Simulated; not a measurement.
# Charge trapping in a frame of liquid LiBr from 930 K (136 atoms), part 2 of 4

Aim: add and remove one electron in a frame of liquid LiBr from 930 K (136 atoms), with atoms held and relaxed, and read trapping energy and localisation.

Kohn-Sham DFT, RPBE, PAW (set soft_2), plane waves.

The cell: 68 Li and 68 Br. The starting topology of bonds comes from the classical model. The ion parameters were fitted for water, not for melts. Sampling is at Γ alone, for a cell whose shortest periodic width is 16 Å. The liquid is relaxed first.

So far. Step 2 (Single point at the start): The r.m.s. force at the start is 0.24 eV/Å. Step 3 (Relaxation): The relaxation converged after 33 steps, 10.5 eV below its start, with a largest force component of 0.026 eV/Å.

## (4) Single point at the relaxed geometry

The electronic structure is read at the final geometry, in a run of its own.

input.yaml reads:

```yaml
crystal:
  lattice:
    - [15.8571, 0.0, 0.0]
    - [0.0, 15.8571, 0.0]
    - [0.0, 0.0, 15.8571]
  atoms:
    - { symbol: Li, position: [0.55252, 0.82402, 0.44959] }
    - { symbol: Li, position: [0.82201, 0.19224, 0.63566] }
    - { symbol: Li, position: [0.0215, 0.56677, 0.12179] }
    - { symbol: Li, position: [0.02061, 0.03232, 0.31311] }
    - { symbol: Li, position: [0.34364, 0.15918, 0.6253] }
    - { symbol: Li, position: [0.40187, 0.74669, 0.86509] }
    [... 124 atom lines left out ...]
    - { symbol: Br, position: [0.03922, 0.01577, 0.15347] }
    - { symbol: Br, position: [0.47373, 0.33622, 0.96091] }
    - { symbol: Br, position: [0.52096, 0.44924, 0.6107] }
    - { symbol: Br, position: [0.61951, 0.49354, 0.82549] }
    - { symbol: Br, position: [0.3288, 0.52385, 0.03846] }
    - { symbol: Br, position: [0.87984, 0.30626, 0.36391] }
kpoints:
  mp_grid: { grid: [1, 1, 1] }
hamiltonian:
  xc: rpbe
scf:
  occupations: { method: fermi_dirac, width: 0.025 }
output:
  forces: true
  stress: true
  populations: true
  dos:
    method: { smearing: { sigma: 0.1 } }
    de: 0.1
    projected: { site_lists: { Br: [Br], Li: [Li] } }
  eigenvalues: true
  write_density: true
  write_potential: true
  volumetric_format: npy
  elf: true
```

Command:

```bash
> dft run input.yaml --threads 4 --pin off --max-ram 15872MiB --backend cpu --events-out ev --progress --plain --runs-dir out
```

Numbers of over 12 decimals in the logs are rounded to 6 here.

The program printed:

```text
[...]
Crystal: 136 atoms, lattice volume = 3987.230 Å³
Basis set: ecut = 420 eV, 78205 PW (Γ), exchange–correlation on 216×216×216 points (8 copies of the dense FFT grid, shifted against one another)
Bands: 476, of which v1, the nominal top of the filled ones, is band 340 counted from 1 (339 counted from 0)
Symmetry: 1 space group operations
[...]
k-points: 1
[...]
SCF iter   1: F=—  HF=-203859.294813 eV  |F-HF|=—  |Δ(HF+E_count)|=         —  Δρ=1.83e-3  dr2=1.84e-1  ethr=1.77e-3  ⟨swp⟩=7.0  Hψ=2215  notcnv=0  defer=117
[...]
SCF iter   7: F=-203859.259361 eV  HF=-203859.259361 eV  |F-HF|=1.06e-7  |Δ(HF+E_count)|=   2.62e-6  Δρ=1.08e-6  dr2=9.63e-8  ethr=1.47e-11  ⟨swp⟩=22.0  Hψ=4999  notcnv=0
SCF 1 converged in 7 iterations: F = -203859.259361 eV  dr2 = 9.63e-8
[...]
WARN: The input density's exchange-correlation potential varies sharply where the density is thin. Do not read a vacuum level from v_tot or v_xc, or from such a field of the output density. On a cell that repeats whose density bears no net charge and no dipole along the vacuum's axis use v_es (v_loc + v_h of the components); [...]
SCF converged after 7 iterations
Free energy (F): -203859.259361 eV
[...]
Internal energy: -203859.259361 eV  (E = F + TS)
E sigma→0 (E₀):  -203859.259361 eV
Fermi energy:    2.039807 eV
[...]
--- Forces (eV/Å), atoms counted from 1 ---
  atom   1  Li     0.01265046     0.00465165     0.00190470
  atom   2  Li     0.00248683     0.00206036     0.00276086
  atom   3  Li     0.00077272     0.00279602    -0.00297017
  atom   4  Li     0.00148197     0.00069551    -0.00656340
  atom   5  Li    -0.00350249     0.00257387     0.00210464
  atom   6  Li    -0.00118498    -0.00094327    -0.00076686
  atom   7  Li    -0.00409909    -0.00238312     0.00020276
  atom   8  Li    -0.01100024    -0.00233502     0.00601616
  atom   9  Li    -0.00097100     0.00573718     0.00363007
  atom  10  Li     0.00631895    -0.00023505     0.00078518
  atom  11  Li     0.00267126     0.00316589     0.00309003
  atom  12  Li     0.00507210    -0.00078628     0.00165195
  atom  13  Li     0.00177598    -0.00224839    -0.00341951
  atom  14  Li    -0.00248388    -0.00059878    -0.00252529
[...]
atom 135  Br     0.00553026     0.00213416    -0.00320621
  atom 136  Br     0.00531894    -0.00260987     0.00705765
  max |Σ_I F_I| component: 1.01e-4 eV/Å
--- Stress (GPa, compression-positive) ---
        0.182363       0.092937       0.137485
        0.092937       0.333520      -0.265265
        0.137485      -0.265265       0.098036
  P = ⅓ Tr σ = 0.2046 GPa (2.046 kbar)
--- Band table (eV) ---
[...]
--- Löwdin populations: 136 sites ---
  site symbol       q [e]
     0     Li      2.3325
     1     Li      2.3494
     2     Li      2.3186
[...]
135     Br      7.5940
  spilling = 0.005778 (of n_electrons = 680.000000)
```

It took 46 s on 4 threads of Intel Xeon Platinum 8559C (Emerald Rapids), shared host; peak memory 4.8 GiB; 2.8 min of CPU time.

The program notes that the exchange-correlation potential is rough where the density is thin.

Read from the output:

- free energy: -203859.2594 eV
- free energy per atom: -1498.9651 eV/atom
- SCF cycles: 7
- pressure: 0.2046 GPa
- r.m.s. force component: 0.00466 eV/Å
- longest force: 0.03939 eV/Å
- Fermi energy: 2.04 eV
- gap (highest filled to lowest empty level): 4.316 eV
- spilling of the projection: 0.005778

Löwdin charges by element and coordination (they lack the spilled electrons, 0.029 e an atom on average):

| element | coordination | atoms | mean charge (e) | spread | least | most |
| --- | --- | --- | --- | --- | --- | --- |
| Br | all | 68 | -0.602 | 0.0129 | -0.638 | -0.582 |
| Br | 3 | 14 | -0.620 | 0.0112 | -0.638 | -0.600 |
| Br | 4 | 48 | -0.598 | 0.0078 | -0.62 | -0.586 |
| Br | 5 | 6 | -0.587 | 0.0051 | -0.594 | -0.582 |
| Li | all | 68 | 0.659 | 0.0129 | 0.637 | 0.699 |
| Li | 3 | 10 | 0.678 | 0.0119 | 0.653 | 0.699 |
| Li | 4 | 56 | 0.656 | 0.01 | 0.637 | 0.682 |
| Li | 5 | 2 | 0.649 | 8.0e-4 | 0.648 | 0.650 |

States in the cell by windows of 1 eV, zero at the Fermi level; the larger projections on atomic orbitals stand beside the total:

| from (eV) | to (eV) | total | Br p | Li s | Br s |
| --- | --- | --- | --- | --- | --- |
| -18 | -16 | 0.0 | 0.0 | 0.0 | 0.0 |
| -16 | -15 | 97.5 | 0.1 | 8.5 | 88.9 |
| -15 | -14 | 38.5 | 0.0 | 2.1 | 36.3 |
| -14 | -5 | 0.0 | 0.0 | 0.0 | 0.0 |
| -5 | -4 | 95.6 | 86.7 | 7.6 | 0.5 |
| -4 | -3 | 209.7 | 201.7 | 5.2 | 0.6 |
| -3 | -2 | 102.7 | 101.3 | 0.5 | 0.1 |
| -2 | 2 | 0.0 | 0.0 | 0.0 | 0.0 |
| 2 | 3 | 3.6 | 0.1 | 2.4 | 0.7 |
| 3 | 4 | 55.0 | 2.8 | 24.1 | 4.1 |
| 4 | 5 | 84.9 | 2.6 | 22.7 | 2.0 |

The stored curve holds about 544 of the 680 electrons; the rest, give or take the few that broadening carries across the Fermi level, lie in deeper levels below its range.

The levels nearest the highest filled one (over half full), pooled over k-points and spins:

| level less the highest filled one (eV) | occupation |
| --- | --- |
| -0.244 | 2 |
| -0.217 | 2 |
| -0.162 | 2 |
| -0.156 | 2 |
| -0.123 | 2 |
| 0 | 2 |
| 4.32 | 0 |
| 5.15 | 0 |
| 5.22 | 0 |
| 5.28 | 0 |
| 5.29 | 0 |
| 5.35 | 0 |

ELF in the ac plane at fractional y = 0.153, with atoms of Li and Br within 0.2 Å of it. It is the smooth field of the valence electrons, not physical close to the nuclei.

Values in units of 1e-1, 13 rows by 16 columns, each cell a mean:
```
7.7 3.0 2.9 7.1 5.7 0.8 0.0 0.3 3.7 4.5 1.7 0.2 0.9 3.3 5.1 7.0
7.5 2.0 0.3 3.6 1.8 3.9 4.3 1.0 4.7 7.3 2.8 0.2 1.3 3.9 3.0 7.5
1.9 3.2 4.4 3.1 4.1 6.9 6.0 5.3 0.8 2.5 0.6 1.4 7.0 8.2 3.8 3.4
1.3 5.5 7.2 2.2 2.9 7.4 7.3 4.1 0.2 0.0 0.0 1.9 7.1 7.6 3.1 2.4
2.8 0.9 1.8 0.3 0.2 5.5 1.8 3.3 3.8 1.2 0.1 0.6 0.8 0.9 1.3 5.3
1.1 1.1 0.4 0.1 0.2 1.8 5.0 6.4 6.8 4.5 1.5 6.7 7.3 3.2 0.6 2.1
5.9 7.9 5.5 0.5 0.1 0.3 4.0 7.1 7.2 3.0 2.3 8.2 8.6 5.2 0.2 1.0
7.7 8.5 7.1 0.8 3.2 6.2 4.4 2.2 1.7 0.4 0.5 2.5 3.1 1.0 0.0 1.9
2.8 4.1 2.0 1.1 7.7 3.8 7.4 3.6 0.1 0.9 0.6 1.2 3.4 2.9 0.4 0.2
0.0 0.1 0.1 0.6 4.7 7.0 6.0 1.6 1.5 1.9 0.4 5.4 7.9 8.0 3.5 0.1
0.2 0.6 0.6 0.1 0.3 0.6 4.9 3.1 7.8 8.0 4.6 3.2 7.7 7.5 2.8 0.1
0.1 0.3 0.3 0.8 0.4 0.5 0.3 2.4 8.0 7.9 6.1 0.4 1.0 0.9 0.1 0.1
3.5 0.5 3.2 7.1 5.2 0.6 0.0 0.3 2.1 2.8 1.0 0.3 2.0 1.1 1.2 4.2
```
Columns run along a (15.9 Å), rows up along c (15.9 Å). Atoms in or near the plane, at fractional coordinates: Li at (0.34, 0.63), Li at (0.42, 0.18), Li at (0.83, 0.92), Li at (0.98, 0.77), Li at (0.23, 0.84), Br at (0.35, 0.33), Br at (0.37, 0.78), Br at (0.49, 0.54).

Electrostatic potential energy in the ac plane at fractional y = 0.153, with atoms of Li and Br within 0.2 Å of it. With pseudopotentials it is smooth inside the atoms' cores, unlike the true potential.

Values in eV, 13 rows by 16 columns, each cell a mean:
```
-17   5   5   2   4   6   6   6   4   2   4   5   0 -11   2 -24
 -5   5   4 -10  -3   5   5   6   6   4   6   5   0 -10   2 -10
 -4   4   3  -8  -3 -20 -26   4   6   6   6   6   3  -2   3 -11
 -1   4   4   5   5  -9 -12   5   6   6   6   6   3  -1   3  -6
  5   6   6   6   2 -18  -1   5   5   6   6   5   1  -4   4   5
  6   5   5   5   3  -5   1 -24 -20   5   6   2  -2   2   5   6
  4  -4   4   6   6   5   4 -14 -12   5   6  -5 -12   5   6   6
  1 -17   3   6   6   0   2   4   5   6   5   0  -1   5   6   6
  5   5   6   6  -1 -36 -17   5   5   6   5   0  -1   4   6   6
  6   6   5   5   4  -7  -2   3   5   6   6   4 -20 -10   5   6
  6   6   6   5   5   3 -17  -8  -2 -12   4   5  -5  -1   6   6
  6   6   5   4   5   5   1   3  -5 -19   3   5   6   6   6   6
  5   5   4   1   4   6   6   6   5   3   5   6   5   5   6   5
```
Columns run along a (15.9 Å; values clipped at the 3rd and 97th percentile), rows up along c (15.9 Å). Atoms in or near the plane, at fractional coordinates: Li at (0.34, 0.63), Li at (0.42, 0.18), Li at (0.83, 0.92), Li at (0.98, 0.77), Li at (0.23, 0.84), Br at (0.35, 0.33), Br at (0.37, 0.78), Br at (0.49, 0.54).

Between filled and empty levels lie 4.32 eV (at Γ alone); a semilocal functional tends to put such gaps too low. In a disordered cell it changes from sample to sample and from frame to frame. Mean Löwdin charges: Br -0.60, Li +0.66 e (they miss 0.58 % of the electrons, so they add up to more than the cell's charge). The largest share in the top eV of filled states is Br p (99 % of the projected weight), and in the lowest eV of empty states Li s (74 % of the projected weight).

## (5) An extra electron, atoms held

The electron count changes by one with the atoms held: a vertical process, on a uniform background, with spin and a narrow Fermi–Dirac smearing. Its energy against the neutral cell hangs on the program's zero of potential.

input.yaml reads:

```yaml
crystal:
  lattice:
    - [15.8571, 0.0, 0.0]
    - [0.0, 15.8571, 0.0]
    - [0.0, 0.0, 15.8571]
  atoms:
    [... the 136 atom lines of step 4 ...]
total_charge: -1
kpoints:
  mp_grid: { grid: [1, 1, 1] }
hamiltonian:
  xc: rpbe
scf:
  occupations: { method: fermi_dirac, width: 0.01 }
  lower_state_search: "off"
output:
  forces: true
  stress: true
  populations: true
  dos:
    method: { smearing: { sigma: 0.15 } }
    de: 0.1
    projected: { site_lists: { Br: [Br], Li: [Li] } }
  eigenvalues: true
  write_density: true
  write_potential: true
  volumetric_format: npy
magnetization:
  spin_polarized: true
  initial_magnetization: 1
```

The program printed:

```text
[...]
Crystal: 136 atoms, lattice volume = 3987.230 Å³
Basis set: ecut = 420 eV, 78205 PW (Γ), exchange–correlation on 216×216×216 points (8 copies of the dense FFT grid, shifted against one another)
Bands: 477, of which v1, the nominal top of the filled ones, is band 341 counted from 1 (340 counted from 0)
Symmetry: 1 space group operations
[...]
k-points: 1
[...]
Starting moments: Σ|m| = 1 μB on 136 of 136 sites
[...]
SCF iter   1: F=—  HF=-203860.716440 eV  |F-HF|=—  |Δ(HF+E_count)|=         —  Δρ=1.14e-2 (↑1.07e-2 ↓1.14e-2)  dr2=2.75e1  dr2_m=7.05e-3  M=1.000 μB ∫|m|=1.000 μB  β_m=1.00  ethr=3.10e-3  ⟨swp⟩=7.0  Hψ=4428  notcnv=0  defer=206
[...]
spin=Collinear: Resta preconditioning applied to the charge; magnetization (m = ρ↑ − ρ↓) channel mixes plain (no charge-response kernel on spin).
SCF iter   2: F=—  HF=-203856.863231 eV  |F-HF|=—  |Δ(HF+E_count)|=         —  Δρ=8.05e-3 (↑8.05e-3 ↓8.05e-3)  dr2=1.50e1  dr2_m=1.01e-4  M=0.721 μB ∫|m|=0.781 μB  β_m=0.30  ethr=3.10e-3  ⟨swp⟩=2.0  Hψ=1111  notcnv=0  defer=260
[...]
SCF iter  11: F=—  HF=-203855.084315 eV  |F-HF|=—  |Δ(HF+E_count)|=   1.48e-4  Δρ=2.42e-5 (↑2.42e-5 ↓2.31e-5)  dr2=4.14e-6  dr2_m=1.94e-5  M=0.034 μB ∫|m|=0.062 μB  β_m=0.30  ethr=3.14e-9  ⟨swp⟩=3.5  Hψ=1321  notcnv=0  defer=260
[...]
spin-set hold released at iteration 11 (site moments contracting): the magnetisation degrees of freedom join the quasi-Newton model from the next iteration; the mixer history was flushed
SCF iter  12: F=—  HF=-203855.084364 eV  |F-HF|=—  |Δ(HF+E_count)|=   4.89e-5  Δρ=1.79e-5 (↑1.79e-5 ↓1.70e-5)  dr2=2.63e-6  dr2_m=1.06e-5  M=0.033 μB ∫|m|=0.054 μB  β_m=0.65  ethr=6.08e-10  ⟨swp⟩=4.0  Hψ=1380  notcnv=0  defer=260
[...]
SCF iter  16: F=-203855.084467 eV  HF=-203855.084467 eV  |F-HF|=9.31e-10  |Δ(HF+E_count)|=   5.41e-9  Δρ=1.05e-7 (↑9.73e-8 ↓1.05e-7)  dr2=9.16e-10  dr2_m=3.22e-10  M=0.000 μB ∫|m|=0.000 μB  ethr=1.00e-12  ⟨swp⟩=6.0  Hψ=5420  notcnv=0
WARN: the starting moments were not kept: the SCF closed with an absolute magnetisation of 1.1e-4 μB, where they sum to 1 μB in size (136 sites). That is at most 0.1 of that sum. Measured as dr2_m measures the in/out step, that magnetisation stands 2.5e-11 eV from none, [...]
SCF 1 converged in 16 iterations: F = -203855.084467 eV  dr2 = 9.16e-10
[...]
SCF converged after 16 iterations
Magnetization: 0.0001 μB (340.5000 up, 340.5000 down)
Absolute magnetization: 0.0001 μB (∫|ρ↑−ρ↓|, with the PAW one-centre terms)
[...]
Per-site moments (μB) at R_I (Å): [(2.3919831529398988e-8, 1.027899), (-5.882735865509324e-9, 1.058940), (6.007142431773413e-8, 1.020917), (6.740117611469248e-8, 1.053906), (-2.3327338877178042e-8, 1.018975), [...]
Free energy (F): -203855.084467 eV
[...]
Internal energy: -203855.070604 eV  (E = F + TS)
E sigma→0 (E₀):  -203855.077536 eV
Entropy (-TS):   -0.013863 eV (-0.102 meV/atom)
Fermi energy:    4.177766 eV
[...]
--- Forces (eV/Å), atoms counted from 1 ---
  atom   1  Li     0.01756990     0.00776603     0.00171273
  atom   2  Li     0.00750350     0.00444915    -0.00146612
  atom   3  Li    -0.00894082    -0.00256911     0.00130834
  atom   4  Li     0.00634879     0.00717124    -0.00631364
  atom   5  Li    -0.00748149     0.00131140    -0.00070925
  atom   6  Li    -0.00207777     0.00645530     0.00086754
  atom   7  Li    -0.00562443     0.00480059    -0.00339546
  atom   8  Li    -0.01562910     0.00236534     0.00953556
  atom   9  Li    -0.00476116     0.00701354    -0.00288310
  atom  10  Li     0.03255729     0.00138823    -0.01484539
  atom  11  Li     0.00637746     0.00482754     0.00476104
  atom  12  Li    -0.00785044    -0.01028596    -0.00205927
  atom  13  Li     0.00572333    -0.00524043     0.00003178
  atom  14  Li    -0.00452712    -0.00898585     0.00139387
[...]
atom 135  Br     0.00328811     0.00805797    -0.00482652
  atom 136  Br    -0.00046444    -0.00319235     0.02353210
  max |Σ_I F_I| component: 5.09e-5 eV/Å
--- Stress (GPa, compression-positive) ---
        0.196259       0.089716       0.136829
        0.089716       0.345426      -0.260937
        0.136829      -0.260938       0.115124
  P = ⅓ Tr σ = 0.2189 GPa (2.189 kbar)
--- Band table (eV) ---
[...]
--- Löwdin populations: 136 sites ---
  site symbol       q [e]    m [muB]
     0     Li      2.3436     0.0000
     1     Li      2.3625     0.0000
     2     Li      2.3327     0.0000
[...]
135     Br      7.5973     0.0000
  spilling = 0.005835 (of n_electrons = 681.000000)
```

The job ended after 2.3 min (4 threads; peak memory 8.4 GiB).

The program notes that starting moments were not kept.

An extra electron, atoms held: the energy stands 4.17 eV above that of the reference. An odd electron should give 1 μB; this run ended with the carrier shared between both spins.

The levels nearest the highest filled one (over half full), pooled over k-points and spins:

| level less the highest filled one (eV) | occupation |
| --- | --- |
| -4.33 | 1 |
| -4.33 | 1 |
| 0 | 0.5 |
| 0 | 0.5 |
| 0.838 | 0 |
| 0.838 | 0 |
| 0.918 | 0 |
| 0.918 | 0 |

## (6) An extra electron, atoms relaxed

The atoms now respond to the charge; the energy gained comes from screening by the atoms, from trapping if the charge localises, and from any strain left in the reference.

input.yaml, the sections that differ from step 5:

```yaml
output:
  forces: true
relax:
  f_tol: 0.05
  max_steps: 90
# crystal, total_charge, kpoints, hamiltonian, scf, magnetization: as in step 5
```

The program printed:

```text
[...]
Crystal: 136 atoms, lattice volume = 3987.230 Å³
Basis set: ecut = 420 eV, 78205 PW (Γ), exchange–correlation on 216×216×216 points (8 copies of the dense FFT grid, shifted against one another)
Bands: 477, of which v1, the nominal top of the filled ones, is band 341 counted from 1 (340 counted from 0)
Symmetry: 1 space group operations
[...]
k-points: 1
[...]
Starting moments: Σ|m| = 1 μB on 136 of 136 sites
[...]
SCF iter   1: F=—  HF=-203860.716441 eV  |F-HF|=—  |Δ(HF+E_count)|=         —  Δρ=1.14e-2 (↑1.07e-2 ↓1.14e-2)  dr2=2.75e1  dr2_m=7.05e-3  M=1.000 μB ∫|m|=1.000 μB  β_m=1.00  ethr=3.10e-3  ⟨swp⟩=7.0  Hψ=4428  notcnv=0  defer=206
[...]
SCF iter  14: F=-203855.084467 eV  HF=-203855.084468 eV  |F-HF|=1.64e-6  |Δ(HF+E_count)|=   6.68e-6  Δρ=1.65e-6 (↑1.63e-6 ↓1.65e-6)  dr2=1.90e-8  dr2_m=9.66e-8  M=0.005 μB ∫|m|=0.005 μB  ethr=3.11e-11  ⟨swp⟩=1.0  Hψ=2752  notcnv=0
[...]
SCF 1 converged in 14 iterations: F = -203855.084467 eV  dr2 = 1.90e-8
[...]
relax step   1: F+E_penalty+E_count = -203855.08446655 eV  Δ(F+E_penalty+E_count) = +0.000e0 eV  max|allowed force component| = 3.252e-2 eV/Å  Δτ_max = 0.0000 Å  (14 SCF iters, dr2 threshold 6.25e-5 eV, accepted)
[...]
Starting moments: Σ|m| = 1 μB on 136 of 136 sites; this step starts from the density that it was given
[...]
SCF iter   1: F=—  HF=-203855.084468 eV  |F-HF|=—  |Δ(HF+E_count)|=         —  Δρ=1.65e-6 (↑1.63e-6 ↓1.65e-6)  dr2=1.90e-8  dr2_m=9.66e-8  M=0.005 μB ∫|m|=0.005 μB  β_m=0.30  ethr=2.93e-12  ⟨swp⟩=2.5  Hψ=2807  notcnv=0  defer=260
[...]
spin=Collinear: Kerker preconditioning applied to the charge; magnetization (m = ρ↑ − ρ↓) channel mixes plain (no charge-response kernel on spin).
[...]
SCF iter   4: F=-203855.084467 eV  HF=-203855.084467 eV  |F-HF|=1.05e-9  |Δ(HF+E_count)|=   2.42e-8  Δρ=8.40e-8 (↑8.40e-8 ↓7.19e-8)  dr2=4.89e-9  dr2_m=1.17e-10  M=-0.000 μB ∫|m|=0.000 μB  ethr=1.59e-12  ⟨swp⟩=1.0  Hψ=2270  notcnv=0
the starting moments were not kept: the SCF closed with an absolute magnetisation of 1.0e-4 μB, where they sum to 1 μB in size (136 sites). That is at most 0.1 of that sum. Measured as dr2_m measures the in/out step, that magnetisation stands 8.0e-12 eV from none, at or under the dr2_threshold of 1.0e-7 eV: it is no larger than a step whose dr2_m would equal this threshold.
SCF 2 converged in 4 iterations: F = -203855.084467 eV  dr2 = 4.89e-9
relax step   2: F+E_penalty+E_count = -203855.08446738 eV  Δ(F+E_penalty+E_count) = -8.310e-7 eV  max|allowed force component| = 3.255e-2 eV/Å  Δτ_max = 0.0000 Å  (4 SCF iters, accepted)
SCF converged after 4 iterations
Magnetization: -0.0001 μB (340.4999 up, 340.5001 down)
Absolute magnetization: 0.0001 μB (∫|ρ↑−ρ↓|, with the PAW one-centre terms)
[...]
Per-site moments (μB) at R_I (Å): [(-1.5020843432366702e-7, 1.027899), (-1.3268855960428206e-7, 1.058940), (-1.4944830062915363e-7, 1.020917), (-2.1795880060096222e-7, 1.053906), (-1.1441272457181278e-7, [...]
Free energy (F): -203855.084467 eV
[...]
Internal energy: -203855.070604 eV  (E = F + TS)
E sigma→0 (E₀):  -203855.077536 eV
Entropy (-TS):   -0.013863 eV (-0.102 meV/atom)
Fermi energy:    4.177768 eV
[...]
--- Forces (eV/Å), atoms counted from 1 ---
  atom   1  Li     0.01757021     0.00776512     0.00171207
  atom   2  Li     0.00750330     0.00444854    -0.00146609
  atom   3  Li    -0.00894265    -0.00257115     0.00130760
  atom   4  Li     0.00634787     0.00717060    -0.00631502
  atom   5  Li    -0.00748151     0.00131115    -0.00070932
  atom   6  Li    -0.00207710     0.00645447     0.00086862
  atom   7  Li    -0.00562504     0.00480033    -0.00339608
  atom   8  Li    -0.01563056     0.00236709     0.00953516
  atom   9  Li    -0.00476168     0.00701325    -0.00288187
  atom  10  Li     0.03255165     0.00138881    -0.01484252
  atom  11  Li     0.00637725     0.00482683     0.00476087
  atom  12  Li    -0.00785293    -0.01028518    -0.00206162
  atom  13  Li     0.00572406    -0.00524067     0.00003129
  atom  14  Li    -0.00452852    -0.00898742     0.00139357
[...]
atom 135  Br     0.00328774     0.00805748    -0.00482619
  atom 136  Br    -0.00046543    -0.00319073     0.02352895
  max |Σ_I F_I| component: 5.44e-5 eV/Å
--- Relaxed structure (2 steps of the walk, 2 accepted, 0 SCFs on fresh bases) ---
  F+E_penalty+E_count = -203855.08446738 eV   max|allowed force component| = 3.255e-2 eV/Å
  atoms:
    - { symbol: Li, position: [0.55252, 0.82402, 0.44959] }
    - { symbol: Li, position: [0.82201, 0.19224, 0.63566] }
    - { symbol: Li, position: [0.0215, 0.56677, 0.121790] }
    - { symbol: Li, position: [0.02061, 0.03232, 0.31311] }
[...]
- { symbol: Br, position: [0.87984, 0.30626, 0.36391] }
```

It took 1.9 min on 4 threads; peak memory 8.2 GiB; 7.3 min of CPU time.

The relaxation converged after 2 steps, 0 eV below its start, with a largest force component of 0.033 eV/Å.

An extra electron, atoms relaxed: the energy stands 4.17 eV above that of the reference. An odd electron should give 1 μB; this run ended with the carrier shared between both spins.

[end of part 2 of 4]

[Logs are printed without paths, hosts, clocks, repeated set-up lines and the standing remarks that a program may print on its own settings, such as how far it seeks lower states.]

[Hosts, paths, dates, database ids (printed as entryN), source tags and the programs' standing remarks are cut or masked in the printed files.]
